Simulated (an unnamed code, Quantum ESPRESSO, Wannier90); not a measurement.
# straight Ca chain, spacing 3.90 Å: Wannier functions and conductance, part 3 of 5

Wanted: localised orbitals and the quantum conductance of this wire: straight Ca chain, spacing 3.90 Å.

Quantum ESPRESSO 7.5 and Wannier90 3.1.0; plane-wave DFT, PBE, GBRV ultrasoft pseudopotentials; cross-check by the unnamed code with PAW datasets.

So far. Step 2 (SCF with pw.x): The run needed 9 iterations to bring the estimated error under 1e-07 Ry.

## (6) Wannier functions and transport

Level of this step: maximally localised Wannier functions and ballistic conductance; plane-wave DFT, PBE, GBRV ultrasoft pseudopotentials (Wannier90).

After disentangling and localising, transport_mode = bulk builds principal layers from hoppings within dist_cutoff and counts open channels.

wan.win reads:

```
num_wann = 9
num_bands = 20
num_iter = 200
num_print_cycles = 20
conv_tol = 1e-8
conv_window = 5
guiding_centres = true
dis_num_iter = 1500
dis_conv_tol = 1e-8
dis_win_min = -11.7561
dis_win_max = 8.2439
dis_froz_max = 0.7439
search_shells = 120
fermi_energy = -0.7561

transport = true
transport_mode = bulk
one_dim_axis = z
dist_cutoff = 19.4
dist_cutoff_mode = one_dim
tran_win_min = -4.0
tran_win_max = 2.0
tran_energy_step = 0.02

bands_plot = true
bands_num_points = 96
begin kpoint_path
G 0.0 0.0 0.0 Z 0.0 0.0 0.5
end kpoint_path

begin projections
Ca:s;p;d
end projections

begin unit_cell_cart
ang
  8.0000000000 0.0000000000 0.0000000000
  0.0000000000 8.0000000000 0.0000000000
  0.0000000000 0.0000000000 3.9000000000
end unit_cell_cart

begin atoms_frac
  Ca 0.0000000000 0.0000000000 0.0000000000
end atoms_frac

mp_grid = 1 1 10
begin kpoints
  0.0 0.0 0.0000000000
  0.0 0.0 0.1000000000
  0.0 0.0 0.2000000000
  0.0 0.0 0.3000000000
  0.0 0.0 0.4000000000
  0.0 0.0 0.5000000000
  0.0 0.0 0.6000000000
  0.0 0.0 0.7000000000
  0.0 0.0 0.8000000000
  0.0 0.0 0.9000000000
end kpoints
```

Command:

```sh
OMP_NUM_THREADS=1 wannier90.x wan > wan.run.log
```

The program printed:

```text
[banner, memory and clock lines left out]
+---------------------------------------------------+
             |                                                   |
             |                   WANNIER90                       |
             |                                                   |
             +---------------------------------------------------+
             |                                                   |
             |        Welcome to the Maximally-Localized         |
             |        Generalized Wannier Functions code         |
             |                             |
             |                                                   |
             |                                                   |
             |  Wannier90 Developer Group:                       |
             |    Giovanni Pizzi    (EPFL)                       |
             |    Valerio Vitale    (Cambridge)                  |
             |    David Vanderbilt  (Rutgers University)         |
             |    Nicola Marzari    (EPFL)                       |
             |    Ivo Souza         (Universidad del Pais Vasco) |
             |    Arash A. Mostofi  (Imperial College London)    |
             |    Jonathan R. Yates (University of Oxford)       |
             |                                                   |
             |  For the full list of Wannier90 3.x authors,      |
             |  please check the code documentation and the      |
             |  README on the GitHub page of the code            |
             |                                                   |
             |                                                   |
             |                                                   |
             |  [ref] "Wannier90 as a community code:            |
             |        new features and applications",            |
             |        165902 (2020).                             |
             |            |
             |                                                   |
             |  in any publications arising from the use of      |
             |                                                   |
             |  [ref] "Maximally Localized Generalised Wannier   |
             |         Functions for Composite Energy Bands"     |
             |         N. Marzari and D. Vanderbilt              |
             |         Phys. Rev. B 56 12847 (1997)              |
             |                                                   |
             |  [ref] "Maximally Localized Wannier Functions     |
             |         for Entangled Energy Bands"               |
             |         I. Souza, N. Marzari and D. Vanderbilt    |
             |         Phys. Rev. B 65 035109 (2001)             |
             |                                                   |
             |                                                   |
             | Copyright (c) 1996-2020                           |
             |        The Wannier90 Developer Group and          |
             |        individual contributors                    |
             |                                                   |
             |      Release: 3.1.0        5th March    2020      |
             |                                                   |
             | This program is free software; you can            |
             | redistribute it and/or modify it under the terms  |
             | of the GNU General Public License as published by |
             | the Free Software Foundation; either version 2 of |
             | the License, or (at your option) any later version|
             |                                                   |
             | This program is distributed in the hope that it   |
             | will be useful, but WITHOUT ANY WARRANTY; without |
             | even the implied warranty of MERCHANTABILITY or   |
             | FITNESS FOR A PARTICULAR PURPOSE. See the GNU     |
             | General Public License for more details.          |
             |                                                   |
             | You should have received a copy of the GNU General|
             | Public License along with this program; if not,   |
             | write to the Free Software Foundation, Inc.,      |
             | 675 Mass Ave, Cambridge, MA 02139, USA.           |
             |                                                   |
             +---------------------------------------------------+
[date or host left out]
             +---------------------------------------------------+

 ******************************************************************************
 * -> Using CODATA 2006 constant values                                       *
 *    (                      *
 * -> Using Bohr value from CODATA                                            *
 ******************************************************************************

 Running in serial (with parallel executable)

                                    ------
                                    SYSTEM
                                    ------

                              Lattice Vectors (Ang)
                    a_1     8.000000   0.000000   0.000000
                    a_2     0.000000   8.000000   0.000000
                    a_3     0.000000   0.000000   3.900000

                   Unit Cell Volume:     249.60000  (Ang^3)

                        Reciprocal-Space Vectors (Ang^-1)
                    b_1     0.785398   0.000000   0.000000
                    b_2     0.000000   0.785398   0.000000
                    b_3     0.000000   0.000000   1.611073

 *----------------------------------------------------------------------------*
 |   Site       Fractional Coordinate          Cartesian Coordinate (Ang)     |
 +----------------------------------------------------------------------------+
 | Ca   1   0.00000   0.00000   0.00000   |    0.00000   0.00000   0.00000    |
 *----------------------------------------------------------------------------*
                                ------------
                                K-POINT GRID
                                ------------

             Grid size =  1 x  1 x 10      Total points =   10

 *---------------------------------- MAIN ------------------------------------*
 |  Number of Wannier Functions               :                 9             |
 |  Number of Objective Wannier Functions     :                 9             |
 |  Number of input Bloch states              :                20             |
 |  Output verbosity (1=low, 5=high)          :                 1             |
[...]
20    -0.902E-03     0.1047808512       26.2445636740       1.18  <-- CONV
        O_D=      0.0000282 O_OD=      9.1811402 O_TOT=     26.2445637 <-- SPRD
 Delta: O_D= -0.5670483E-05 O_OD= -0.8964951E-03 O_TOT= -0.9021656E-03 <-- DLTA
 Cycle:     40
[...]
Sum of centres and spreads (  0.000096,  0.000046,  0.002318 )    24.74706691

     40    -0.362E-01     0.8452103610       24.7470669127       1.21  <-- CONV
        O_D=      0.0073285 O_OD=      7.6763432 O_TOT=     24.7470669 <-- SPRD
 Delta: O_D=  0.2110700E-02 O_OD= -0.3831289E-01 O_TOT= -0.3620219E-01 <-- DLTA
 Cycle:     60
[...]
Sum of centres and spreads (  0.000804,  0.000194,  0.003347 )    24.49405914

     60    -0.174E-01     0.8195705817       24.4940591368       1.23  <-- CONV
        O_D=      0.0055227 O_OD=      7.4251412 O_TOT=     24.4940591 <-- SPRD
 Delta: O_D= -0.5102267E-02 O_OD= -0.1231710E-01 O_TOT= -0.1741936E-01 <-- DLTA
 Cycle:     80
[...]
Sum of centres and spreads (  0.004752,  0.001310,  0.006283 )    24.24913663

     80    -0.587E-02     0.3518153114       24.2491366314       1.25  <-- CONV
        O_D=      0.0012576 O_OD=      7.1844838 O_TOT=     24.2491366 <-- SPRD
 Delta: O_D= -0.5605180E-03 O_OD= -0.5306702E-02 O_TOT= -0.5867220E-02 <-- DLTA
 Cycle:    100
[...]
Sum of centres and spreads (  0.024232,  0.007075,  0.008066 )    24.18868861

    100    -0.315E-02     0.2201668856       24.1886886078       1.27  <-- CONV
        O_D=      0.0021489 O_OD=      7.1231445 O_TOT=     24.1886886 <-- SPRD
 Delta: O_D=  0.1468023E-02 O_OD= -0.4622521E-02 O_TOT= -0.3154497E-02 <-- DLTA

 Writing checkpoint file wan.chk... done

 Cycle:    120
[...]
Sum of centres and spreads (  0.130194,  0.036494,  0.009635 )    24.11828160

    120    -0.592E-02     0.4967714044       24.1182815992       1.29  <-- CONV
        O_D=      0.0020860 O_OD=      7.0528004 O_TOT=     24.1182816 <-- SPRD
 Delta: O_D= -0.2246307E-02 O_OD= -0.3678095E-02 O_TOT= -0.5924401E-02 <-- DLTA
 Cycle:    140
[...]
Sum of centres and spreads (  0.358168,  0.194654,  0.008037 )    23.68384134

    140    -0.438E-01     0.8739873797       23.6838413356       1.31  <-- CONV
        O_D=      0.0082586 O_OD=      6.6121874 O_TOT=     23.6838413 <-- SPRD
 Delta: O_D= -0.8446592E-02 O_OD= -0.3531360E-01 O_TOT= -0.4376019E-01 <-- DLTA
 Cycle:    160
[...]
Sum of centres and spreads (  0.136213,  0.205223,  0.003686 )    22.96534799

    160    -0.222E-01     0.6071285753       22.9653479919       1.33  <-- CONV
        O_D=      0.0220506 O_OD=      5.8799021 O_TOT=     22.9653480 <-- SPRD
 Delta: O_D=  0.2844743E-02 O_OD= -0.2507790E-01 O_TOT= -0.2223316E-01 <-- DLTA
 Cycle:    180
[...]
Sum of centres and spreads (  0.072039,  0.149470,  0.005074 )    22.70666599

    180    -0.133E-01     0.7156859806       22.7066659897       1.35  <-- CONV
        O_D=      0.0239577 O_OD=      5.6193131 O_TOT=     22.7066660 <-- SPRD
 Delta: O_D= -0.8541916E-03 O_OD= -0.1249472E-01 O_TOT= -0.1334891E-01 <-- DLTA
 Cycle:    200
[...]
Sum of centres and spreads (  0.026248,  0.128646,  0.003226 )    22.47829479

    200    -0.132E-01     0.4585693388       22.4782947862       1.38  <-- CONV
        O_D=      0.0230420 O_OD=      5.3918575 O_TOT=     22.4782948 <-- SPRD
 Delta: O_D=  0.8420827E-03 O_OD= -0.1406251E-01 O_TOT= -0.1322043E-01 <-- DLTA

 Writing checkpoint file wan.chk... done

 Final State
[...]
WF centre and spread    2  ( -0.835339,  0.216658, -0.942938 )     3.20383080
  WF centre and spread    3  (  1.175417, -0.202319,  0.539479 )     2.64327738
  WF centre and spread    4  ( -0.008101,  1.285622,  0.531154 )     2.71478601
  WF centre and spread    5  ( -0.076260,  0.019783,  0.175174 )     2.42795542
  WF centre and spread    6  (  0.742305, -0.056340, -0.644678 )     2.57863273
  WF centre and spread    7  (  0.018187, -0.087480, -0.474536 )     2.28935854
  WF centre and spread    8  ( -0.038746, -0.409536,  0.075797 )     2.21681513
  WF centre and spread    9  (  0.033487,  0.121407,  0.021484 )     1.56058417
  Sum of centres and spreads (  0.026248,  0.128646,  0.003226 )    22.47829479

         Spreads (Ang^2)       Omega I      =    17.063395260
        ================       Omega D      =     0.023042010
                               Omega OD     =     5.391857516
    Final Spread (Ang^2)       Omega Total  =    22.478294786

 Writing checkpoint file wan.chk... done

 *---------------------------------------------------------------------------*
 |                               PLOTTING                                    |
 *---------------------------------------------------------------------------*

 Translated centres
    translation centre in fractional coordinate:  0.000000  0.000000  0.000000
  WF centre     1  ( -0.984701, -0.759149,  0.722290 )
  WF centre     2  ( -0.835339,  0.216658, -0.942938 )
  WF centre     3  (  1.175417, -0.202319,  0.539479 )
  WF centre     4  ( -0.008101,  1.285622,  0.531154 )
  WF centre     5  ( -0.076260,  0.019783,  0.175174 )
  WF centre     6  (  0.742305, -0.056340, -0.644678 )
  WF centre     7  (  0.018187, -0.087480, -0.474536 )
  WF centre     8  ( -0.038746, -0.409536,  0.075797 )
  WF centre     9  (  0.033487,  0.121407,  0.021484 )

 Calculating interpolated band-structure

 *---------------------------------------------------------------------------*
 |                              TRANSPORT                                    |
 *---------------------------------------------------------------------------*

 Calculation of Quantum Conductance and DoS: bulk mode

 Maximum imaginary part of the real-space Hamiltonian:     0.265846

     Maximum real part of the real-space Hamiltonian at each lattice point
            Lattice point R           Max |H_ij(R)|
                  -6                     0.000000
                  -5                     0.000785
                  -4                     0.003603
                  -3                     0.007177
                  -2                     0.040853
                  -1                     1.565984
                   0                     0.953344
                   1                     1.565984
                   2                     0.040853
                   3                     0.007177
                   4                     0.003603
                   5                     0.000785
                   6                     0.000000

 Number of unit cells inside the principal layer:     5
 Number of Wannier Functions inside the principal layer:    45

 Calculating quantum conductance and density of states... done

 All done: wannier90 exiting
[key lines of the parts left out:]
|  Fermi energy (eV)                         :            -0.756             |
```

Numbers from this step:

```
lead channels at the Fermi level, one spin                                        : 3.21e-4
total spread                                                                      : 22.48 Å²
gauge-invariant spread                                                            : 17.06 Å²
largest misfit to plane-wave levels between mesh points, inside the frozen window : 0.002852 eV
```

Per spin. Table of quantum conductance of the perfect wire, open channels by energy, zero at the Fermi level:

```
energy (eV)  quantum conductance of the perfect wire, open channels
    -2.7600                                                       0
    -2.5000                                                   1.000
    -2.2600                                                       1
    -2.0000                                                       1
    -1.7600                                                       1
    -1.5000                                                       1
    -1.2600                                                       1
    -1.0200                                                       1
    -0.7600                                                       1
    -0.5000                                                       1
    -0.2600                                                       1
     0.0000                                                  3.2e-4
     0.2400                                                    4.00
     0.5000                                                    5.00
     0.7400                                                       2
     1.0000                                                  1.0e-9
     1.2400                                                  2.0e-9
     1.5000                                                    2.00
     1.7400                                                       2
     2.0000                                                       2
```

Wannier functions:

```
no.      x (Å)     y (Å)    z (Å)  spread (Å²)
  1    -0.9847   -0.7591   0.7223        2.843
  2    -0.8353    0.2167  -0.9429        3.204
  3      1.175   -0.2023   0.5395        2.643
  4  -0.008101     1.286   0.5312        2.715
  5   -0.07626   0.01978   0.1752        2.428
  6     0.7423  -0.05634  -0.6447        2.579
  7    0.01819  -0.08748  -0.4745        2.289
  8   -0.03875   -0.4095   0.0758        2.217
  9    0.03349    0.1214  0.02148        1.561
```

Electronic bands along the path, in eV, zero at the Fermi level; v1 is the highest filled band, c1 the lowest empty one:

```
  point     v1    c1    c2    c3    c4
      Γ  -2.53  0.04  0.36  0.52  0.57
halfway  -1.78  0.30  0.30  0.42  0.59
      Z  -0.02  0.03  0.06  0.06  0.83
```

The electronic bands as a text plot (rows in eV, shown from -2.5 to 2.9 only):

```
    2.7 |                                          ++++++++++++++
    2.5 |                                    +++++++
    2.3 |                               +++++++
    2.1 |                          ++++++
    1.8 |                   ++++++++
    1.6 |        ++++++++++++
    1.4 |++++++++
    1.2 |
    0.9 |                                             +++++++++++
    0.7 |                    ++++++++++++++++++++++++++++++++++++
    0.5 |+++++++++++++++++++++++++++++++++++++++++++++++++
    0.3 |++++++++      +++++++++++++++++++++++++          ++++
    0.0 |++++++++++++++                         +++++++++++++++++
   -0.2 |                                                    ***
   -0.4 |                                                ****
   -0.6 |                                             ***
   -0.9 |                                          ***
   -1.1 |                                      ****
   -1.3 |                                   ***
   -1.5 |                               ****
   -1.7 |                           ****
   -2.0 |                     ******
   -2.2 |               ******
   -2.4 |***************
         Γ                                                      Z
```

Bands and channels are those of the Wannier model: bands that were not projected, and all outside the frozen window, are missing or only approximate.

Disentanglement stopped at its cap on iterations, so these spreads are not final.

## (7) Neighbour list from wannier90 -pp, with dist_cutoff = 4.68

A sensitivity test on the input.

wan_w.win, as its differences from the input of step 6:

```diff
@@ -18,3 +18,3 @@
 one_dim_axis = z
-dist_cutoff = 19.4
+dist_cutoff = 4.68
 dist_cutoff_mode = one_dim
```

Command:

```sh
OMP_NUM_THREADS=1 wannier90.x -pp wan_w > wan_w.pp.log
```

## (8) Overlaps and projections

The same post-processing, on the changed run.

wan_w.p2w.in reads:

```
&inputpp
  prefix = 'nscf'
  outdir = './out'
  seedname = 'wan_w'
  write_mmn = .true.
  write_amn = .true.
  write_unk = .false.
/
```

Command:

```sh
OMP_NUM_THREADS=1 mpirun -n 2 pw2wannier90.x -in wan_w.p2w.in > wan_w.p2w.out
```

(Continued in part 4 of 5.)

[Logs are printed without paths, hosts, clocks, repeated set-up lines and the standing remarks that a program may print on its own settings, such as how far it seeks lower states.]

[Hosts, paths, dates, database ids (printed as entryN), source tags and the programs' standing remarks are cut or masked in the printed files.]

[Maps of the electrostatic potential energy from the unnamed code leave out the sawtooth potential of an applied field or a dipole correction, so their vacuum need not be flat; planar profiles and work functions include it.]
